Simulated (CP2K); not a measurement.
# NEXAFS of aziridine from linear-response TDDFT, part 2 of 2

Where do the core excitations of aziridine lie (C K and N K edges), and which settings decide that?

CP2K 2026.2; core excitations of aziridine by linear-response TDDFT with core-valence separation.

So far. Step 2 (Geometry): The optimisation converged. Bond lengths (Å): C1–C2 1.488, C1–N3 1.483, C2–N3 1.484, C–H 1.090, N–H 1.024. Step 4 (GW2X correction, C K edge): Against PBEh(45%) in aug-cc-pVDZ, the leading line moves by +6.19 eV, to 290.67 eV.

## (6) GW2X correction, N K edge

Level of this step: core excitations by linear-response TDDFT with core-valence separation, all-electron GAPW, PBEh(45%), GW2X correction of the core level (CP2K).

Changed: GW2X switched on. The orbitals of the earlier run with this functional and basis are copied in, so most of the SCF is skipped.

run.inp

```
&GLOBAL
  PROJECT mol
  RUN_TYPE ENERGY
  PRINT_LEVEL LOW
  PREFERRED_DIAG_LIBRARY SCALAPACK
&END GLOBAL
&FORCE_EVAL
  &DFT
    BASIS_SET_FILE_NAME EMSL_BASIS_SETS
    POTENTIAL_FILE_NAME POTENTIAL
    AUTO_BASIS RI_XAS MEDIUM
    CHARGE 0
    &MGRID
      CUTOFF 300
      REL_CUTOFF 50
      NGRIDS 5
    &END MGRID
    &QS
      METHOD GAPW
    &END QS
    &POISSON
      PERIODIC NONE
      PSOLVER WAVELET
    &END POISSON
    &SCF
      SCF_GUESS RESTART
      EPS_SCF 1.0E-07
      MAX_SCF 60
    &END SCF
    &XC
      &XC_FUNCTIONAL
        &HYB_GGA_XC_PBEH
          _BETA 0.45
        &END HYB_GGA_XC_PBEH
      &END XC_FUNCTIONAL
      &HF
        FRACTION 0.45
        &MEMORY
          MAX_MEMORY 3000
        &END MEMORY
      &END HF
    &END XC
    &XAS_TDP
      &DONOR_STATES
        DEFINE_EXCITED BY_INDEX
        ATOM_LIST 3
        STATE_TYPES 1s
        N_SEARCH 3
        LOCALIZE
      &END DONOR_STATES
      TAMM_DANCOFF T
      N_EXCITED 30
      GRID N 150 200
      &KERNEL
        RI_REGION 3
        &XC_FUNCTIONAL
          &HYB_GGA_XC_PBEH
            _BETA 0.45
          &END HYB_GGA_XC_PBEH
        &END XC_FUNCTIONAL
        &EXACT_EXCHANGE
          FRACTION 0.45
        &END EXACT_EXCHANGE
      &END KERNEL
      &GW2X
      &END GW2X
    &END XAS_TDP
    &LOCALIZE
    &END LOCALIZE
  &END DFT
  &SUBSYS
    &CELL
      ABC 11 11 11
      PERIODIC NONE
    &END CELL
    &TOPOLOGY
      &CENTER_COORDINATES
      &END CENTER_COORDINATES
    &END TOPOLOGY
    &COORD
      C     0.785026   -0.080564    0.039309
      C    -0.659128   -0.435556   -0.006792
      N    -0.185210    0.834189   -0.610575
      H     1.211522    0.205591    1.002240
      H     1.480930   -0.562805   -0.647868
      H    -1.010268   -1.174773   -0.727437
      H    -1.226950   -0.393419    0.924288
      H    -0.395922    1.607337    0.026834
    &END COORD
    &KIND C
      BASIS_SET aug-cc-pVDZ
      POTENTIAL ALL
    &END KIND
    &KIND N
      BASIS_SET aug-cc-pVDZ
      POTENTIAL ALL
    &END KIND
    &KIND H
      BASIS_SET aug-cc-pVDZ
      POTENTIAL ALL
    &END KIND
  &END SUBSYS
&END FORCE_EVAL
```

The run is started by

```
> OMP_NUM_THREADS=2 cp2k.psmp -i run.inp -o run.out
```

Numbers of over 12 decimals in the logs are rounded to 6 here.

Output:

```text
 [... SCF ...]
 Total energy:                                              -133.795576
 [...]
  # Start of calculations for donor state of type 1s for atom   3 of kind N
    The following localized MO(s) have been associated with the donor state(s)
    based on the overlap with the components of a minimal STO basis:
                                             Spin   MO index     overlap(sum)
                                                1          1          0.99557
[...]
4                        0.000015
      Final GW2X shift for this donor MO (eV):   5.239484
    Calculations done:
    First singlet XAS excitation energy (eV):                403.280374
    Ionization potentials for XPS (GW2X):                    405.703577
  !===========================================================================!
  !     End of TDDFPT driven X-rays absorption spectroscopy calculations      !
  !===========================================================================!
 ENERGY| Total FORCE_EVAL ( QS ) energy [hartree]           -133.051869
```

It took 8.9 s on 2 threads of Arm Neoverse V2, shared host; peak memory 1.1 GiB.

The closing ENERGY line (-133.052 Ha) differs from the SCF total energy (-133.796 Ha); it is printed after the GW2X step and isn't used here.

Against PBEh(45%) in aug-cc-pVDZ, the leading line moves by +5.24 eV, to 404.11 eV.

```
atom  GW2X shift (eV)  core ionisation energy (eV)  leading line (eV)  term value (eV)
  N3             5.24                       405.70             404.11             1.59
```

## (7) Another functional, N K edge

Changed: functional from PBEh(45%) to BHandHLYP.

run.inp

```
&GLOBAL
  PROJECT mol
  RUN_TYPE ENERGY
  PRINT_LEVEL LOW
  PREFERRED_DIAG_LIBRARY SCALAPACK
&END GLOBAL
&FORCE_EVAL
  &DFT
    BASIS_SET_FILE_NAME EMSL_BASIS_SETS
    POTENTIAL_FILE_NAME POTENTIAL
    AUTO_BASIS RI_XAS MEDIUM
    CHARGE 0
    &MGRID
      CUTOFF 300
      REL_CUTOFF 50
      NGRIDS 5
    &END MGRID
    &QS
      METHOD GAPW
    &END QS
    &POISSON
      PERIODIC NONE
      PSOLVER WAVELET
    &END POISSON
    &SCF
      SCF_GUESS ATOMIC
      EPS_SCF 1.0E-07
      MAX_SCF 60
    &END SCF
    &XC
      &XC_FUNCTIONAL
        &HYB_GGA_XC_BHANDHLYP
        &END HYB_GGA_XC_BHANDHLYP
      &END XC_FUNCTIONAL
      &HF
        FRACTION 0.5
        &MEMORY
          MAX_MEMORY 3000
        &END MEMORY
      &END HF
    &END XC
    &XAS_TDP
      &DONOR_STATES
        DEFINE_EXCITED BY_INDEX
        ATOM_LIST 3
        STATE_TYPES 1s
        N_SEARCH 3
        LOCALIZE
      &END DONOR_STATES
      TAMM_DANCOFF T
      N_EXCITED 30
      GRID N 150 200
      &KERNEL
        RI_REGION 3
        &XC_FUNCTIONAL
          &HYB_GGA_XC_BHANDHLYP
          &END HYB_GGA_XC_BHANDHLYP
        &END XC_FUNCTIONAL
        &EXACT_EXCHANGE
          FRACTION 0.5
        &END EXACT_EXCHANGE
      &END KERNEL
    &END XAS_TDP
    &LOCALIZE
    &END LOCALIZE
  &END DFT
  &SUBSYS
    &CELL
      ABC 11 11 11
      PERIODIC NONE
    &END CELL
    &TOPOLOGY
      &CENTER_COORDINATES
      &END CENTER_COORDINATES
    &END TOPOLOGY
    &COORD
      C     0.785026   -0.080564    0.039309
      C    -0.659128   -0.435556   -0.006792
      N    -0.185210    0.834189   -0.610575
      H     1.211522    0.205591    1.002240
      H     1.480930   -0.562805   -0.647868
      H    -1.010268   -1.174773   -0.727437
      H    -1.226950   -0.393419    0.924288
      H    -0.395922    1.607337    0.026834
    &END COORD
    &KIND C
      BASIS_SET aug-cc-pVDZ
      POTENTIAL ALL
    &END KIND
    &KIND N
      BASIS_SET aug-cc-pVDZ
      POTENTIAL ALL
    &END KIND
    &KIND H
      BASIS_SET aug-cc-pVDZ
      POTENTIAL ALL
    &END KIND
  &END SUBSYS
&END FORCE_EVAL
```

Output:

```text
 [... SCF ...]
 Total energy:                                              -133.850387
 [...]
  # Start of calculations for donor state of type 1s for atom   3 of kind N
    The following localized MO(s) have been associated with the donor state(s)
    based on the overlap with the components of a minimal STO basis:
                                             Spin   MO index     overlap(sum)
                                                1          1          0.99555
    The next best overlap for spin 1 is 0.00000 for MO with index    1
    Mulliken population analysis retricted to the associated MO(s) yields:
                                                  Spin  MO index     charge
                                                     1         1      0.996
    Calculations done:
    First singlet XAS excitation energy (eV):                400.208742
  !===========================================================================!
  !     End of TDDFPT driven X-rays absorption spectroscopy calculations      !
  !===========================================================================!
 ENERGY| Total FORCE_EVAL ( QS ) energy [hartree]           -133.850387
```

Wall time 22 s (2 threads); peak memory 1.2 GiB.

Against PBEh(45%) in aug-cc-pVDZ, the leading line moves by +2.20 eV, to 401.07 eV; the strength of N3's goes from 0.0466 to 0.0493. The next line of N3 over the strength cut lies 0.17 eV higher, against 0.12.

## (8) Another basis, C K edge

Changed: basis from aug-cc-pVDZ to 6-311G**.

run.inp

```
&GLOBAL
  PROJECT mol
  RUN_TYPE ENERGY
  PRINT_LEVEL LOW
  PREFERRED_DIAG_LIBRARY SCALAPACK
&END GLOBAL
&FORCE_EVAL
  &DFT
    BASIS_SET_FILE_NAME EMSL_BASIS_SETS
    POTENTIAL_FILE_NAME POTENTIAL
    AUTO_BASIS RI_XAS MEDIUM
    CHARGE 0
    &MGRID
      CUTOFF 300
      REL_CUTOFF 50
      NGRIDS 5
    &END MGRID
    &QS
      METHOD GAPW
    &END QS
    &POISSON
      PERIODIC NONE
      PSOLVER WAVELET
    &END POISSON
    &SCF
      SCF_GUESS ATOMIC
      EPS_SCF 1.0E-07
      MAX_SCF 60
    &END SCF
    &XC
      &XC_FUNCTIONAL
        &HYB_GGA_XC_PBEH
          _BETA 0.45
        &END HYB_GGA_XC_PBEH
      &END XC_FUNCTIONAL
      &HF
        FRACTION 0.45
        &MEMORY
          MAX_MEMORY 3000
        &END MEMORY
      &END HF
    &END XC
    &XAS_TDP
      &DONOR_STATES
        DEFINE_EXCITED BY_INDEX
        ATOM_LIST 1
        STATE_TYPES 1s
        N_SEARCH 3
        LOCALIZE
      &END DONOR_STATES
      TAMM_DANCOFF T
      N_EXCITED 30
      GRID C 150 200
      &KERNEL
        RI_REGION 3
        &XC_FUNCTIONAL
          &HYB_GGA_XC_PBEH
            _BETA 0.45
          &END HYB_GGA_XC_PBEH
        &END XC_FUNCTIONAL
        &EXACT_EXCHANGE
          FRACTION 0.45
        &END EXACT_EXCHANGE
      &END KERNEL
    &END XAS_TDP
    &LOCALIZE
    &END LOCALIZE
  &END DFT
  &SUBSYS
    &CELL
      ABC 11 11 11
      PERIODIC NONE
    &END CELL
    &TOPOLOGY
      &CENTER_COORDINATES
      &END CENTER_COORDINATES
    &END TOPOLOGY
    &COORD
      C     0.785026   -0.080564    0.039309
      C    -0.659128   -0.435556   -0.006792
      N    -0.185210    0.834189   -0.610575
      H     1.211522    0.205591    1.002240
      H     1.480930   -0.562805   -0.647868
      H    -1.010268   -1.174773   -0.727437
      H    -1.226950   -0.393419    0.924288
      H    -0.395922    1.607337    0.026834
    &END COORD
    &KIND C
      BASIS_SET 6-311G**
      POTENTIAL ALL
    &END KIND
    &KIND N
      BASIS_SET 6-311G**
      POTENTIAL ALL
    &END KIND
    &KIND H
      BASIS_SET 6-311G**
      POTENTIAL ALL
    &END KIND
  &END SUBSYS
&END FORCE_EVAL
```

Output:

```text
 [... SCF ...]
 Total energy:                                              -133.808797
 [...]
  # Start of calculations for donor state of type 1s for atom   1 of kind C
    The following localized MO(s) have been associated with the donor state(s)
    based on the overlap with the components of a minimal STO basis:
                                             Spin   MO index     overlap(sum)
                                                1          2          0.99969
    The next best overlap for spin 1 is 0.00000 for MO with index    1
    Mulliken population analysis retricted to the associated MO(s) yields:
                                                  Spin  MO index     charge
                                                     1         2      1.000
    Calculations done:
    First singlet XAS excitation energy (eV):                284.736950
  !===========================================================================!
  !     End of TDDFPT driven X-rays absorption spectroscopy calculations      !
  !===========================================================================!
 ENERGY| Total FORCE_EVAL ( QS ) energy [hartree]           -133.808797
```

Elapsed: 14 s, on 2 threads; peak memory 1 GiB; 24 s of CPU time.

Against PBEh(45%) in aug-cc-pVDZ, the leading line moves by +0.26 eV, to 284.74 eV; the strength of C1's goes from 0.0107 to 0.0282, so the two may not be the same state. The next line of C1 over the strength cut lies 0.23 eV higher, against 0.44.

```
                                atom  energy (eV)  states  strength, one atom
C1 (bonded to C, N and 2 H), 2 alike       284.74       1              0.0282
                                           284.97       1              0.0359
                                           285.50       1              0.0246
                                           286.34       1              0.0096
```

## (9) GW2X on another functional, N K edge

Changed: functional from PBEh(45%) to BHandHLYP and GW2X switched on. The orbitals of the earlier run with this functional and basis are copied in, so most of the SCF is skipped.

run.inp

```
&GLOBAL
  PROJECT mol
  RUN_TYPE ENERGY
  PRINT_LEVEL LOW
  PREFERRED_DIAG_LIBRARY SCALAPACK
&END GLOBAL
&FORCE_EVAL
  &DFT
    BASIS_SET_FILE_NAME EMSL_BASIS_SETS
    POTENTIAL_FILE_NAME POTENTIAL
    AUTO_BASIS RI_XAS MEDIUM
    CHARGE 0
    &MGRID
      CUTOFF 300
      REL_CUTOFF 50
      NGRIDS 5
    &END MGRID
    &QS
      METHOD GAPW
    &END QS
    &POISSON
      PERIODIC NONE
      PSOLVER WAVELET
    &END POISSON
    &SCF
      SCF_GUESS RESTART
      EPS_SCF 1.0E-07
      MAX_SCF 60
    &END SCF
    &XC
      &XC_FUNCTIONAL
        &HYB_GGA_XC_BHANDHLYP
        &END HYB_GGA_XC_BHANDHLYP
      &END XC_FUNCTIONAL
      &HF
        FRACTION 0.5
        &MEMORY
          MAX_MEMORY 3000
        &END MEMORY
      &END HF
    &END XC
    &XAS_TDP
      &DONOR_STATES
        DEFINE_EXCITED BY_INDEX
        ATOM_LIST 3
        STATE_TYPES 1s
        N_SEARCH 3
        LOCALIZE
      &END DONOR_STATES
      TAMM_DANCOFF T
      N_EXCITED 30
      GRID N 150 200
      &KERNEL
        RI_REGION 3
        &XC_FUNCTIONAL
          &HYB_GGA_XC_BHANDHLYP
          &END HYB_GGA_XC_BHANDHLYP
        &END XC_FUNCTIONAL
        &EXACT_EXCHANGE
          FRACTION 0.5
        &END EXACT_EXCHANGE
      &END KERNEL
      &GW2X
      &END GW2X
    &END XAS_TDP
    &LOCALIZE
    &END LOCALIZE
  &END DFT
  &SUBSYS
    &CELL
      ABC 11 11 11
      PERIODIC NONE
    &END CELL
    &TOPOLOGY
      &CENTER_COORDINATES
      &END CENTER_COORDINATES
    &END TOPOLOGY
    &COORD
      C     0.785026   -0.080564    0.039309
      C    -0.659128   -0.435556   -0.006792
      N    -0.185210    0.834189   -0.610575
      H     1.211522    0.205591    1.002240
      H     1.480930   -0.562805   -0.647868
      H    -1.010268   -1.174773   -0.727437
      H    -1.226950   -0.393419    0.924288
      H    -0.395922    1.607337    0.026834
    &END COORD
    &KIND C
      BASIS_SET aug-cc-pVDZ
      POTENTIAL ALL
    &END KIND
    &KIND N
      BASIS_SET aug-cc-pVDZ
      POTENTIAL ALL
    &END KIND
    &KIND H
      BASIS_SET aug-cc-pVDZ
      POTENTIAL ALL
    &END KIND
  &END SUBSYS
&END FORCE_EVAL
```

Output:

```text
 [... SCF ...]
 Total energy:                                              -133.850387
 [...]
  # Start of calculations for donor state of type 1s for atom   3 of kind N
    The following localized MO(s) have been associated with the donor state(s)
    based on the overlap with the components of a minimal STO basis:
                                             Spin   MO index     overlap(sum)
                                                1          1          0.99555
[...]
4                        0.000016
      Final GW2X shift for this donor MO (eV):   2.327031
    Calculations done:
    First singlet XAS excitation energy (eV):                402.535807
    Ionization potentials for XPS (GW2X):                    405.426899
  !===========================================================================!
  !     End of TDDFPT driven X-rays absorption spectroscopy calculations      !
  !===========================================================================!
 ENERGY| Total FORCE_EVAL ( QS ) energy [hartree]           -133.051304
```

Elapsed: 8.9 s, on 2 threads; peak memory 1.1 GiB; 14 s of CPU time.

The closing ENERGY line (-133.051 Ha) differs from the SCF total energy (-133.850 Ha); it is printed after the GW2X step and isn't used here.

Against PBEh(45%) in aug-cc-pVDZ, the leading line moves by +4.53 eV, to 403.40 eV. The next line of N3 over the strength cut lies 0.17 eV higher, against 0.12.

```
atom  GW2X shift (eV)  core ionisation energy (eV)  leading line (eV)  term value (eV)
  N3             2.33                       405.43             403.40             2.03
```

## (10) The C K edge level by level

```
           level  exact exchange (%)  C1 (eV)
       PBEh(45%)                  45   284.48
PBEh(45%) + GW2X                  45   290.67
```

Leading lines.

## (11) The N K edge level by level

```
           level  exact exchange (%)  N3 (eV)
       PBEh(45%)                  45  398.87*
       BHandHLYP                  50  401.07*
PBEh(45%) + GW2X                  45  404.11*
BHandHLYP + GW2X                  50  403.40*
```

Leading lines; a star marks one with a weaker line over the strength cut below it.

## (12) Results

```
C 1s ionisation energy, PBEh(45%) + GW2X  : C1 292.80 eV
N 1s ionisation energy, PBEh(45%) + GW2X  : N3 405.70 eV
C K edge, leading lines, PBEh(45%) + GW2X : C1 290.67 eV
N K edge, leading lines, PBEh(45%) + GW2X : N3 404.11 eV
```

What this shows: With GW2X the ionisation energy of N3 follows the functional less (405.70 and 405.43 eV) than the term value does (1.59 and 2.03 eV). Lines are vertical, at one geometry, with no vibrational structure. GW2X ionisation energies and lines can be off by 1 to 2 eV either way, and a good line position may hide errors that cancel. These values hold no scalar relativity, about 0.1 eV for C 1s. Rydberg lines, and the discretised continuum above threshold, depend on the basis and the box.

[Banner, clock and machine lines of the logs are left out without a mark of their own.]

[Logs are printed without paths, hosts, clocks, repeated set-up lines and the standing remarks that a program may print on its own settings, such as how far it seeks lower states.]

[Hosts, paths, dates, database ids (printed as entryN), source tags and the programs' standing remarks are cut or masked in the printed files.]
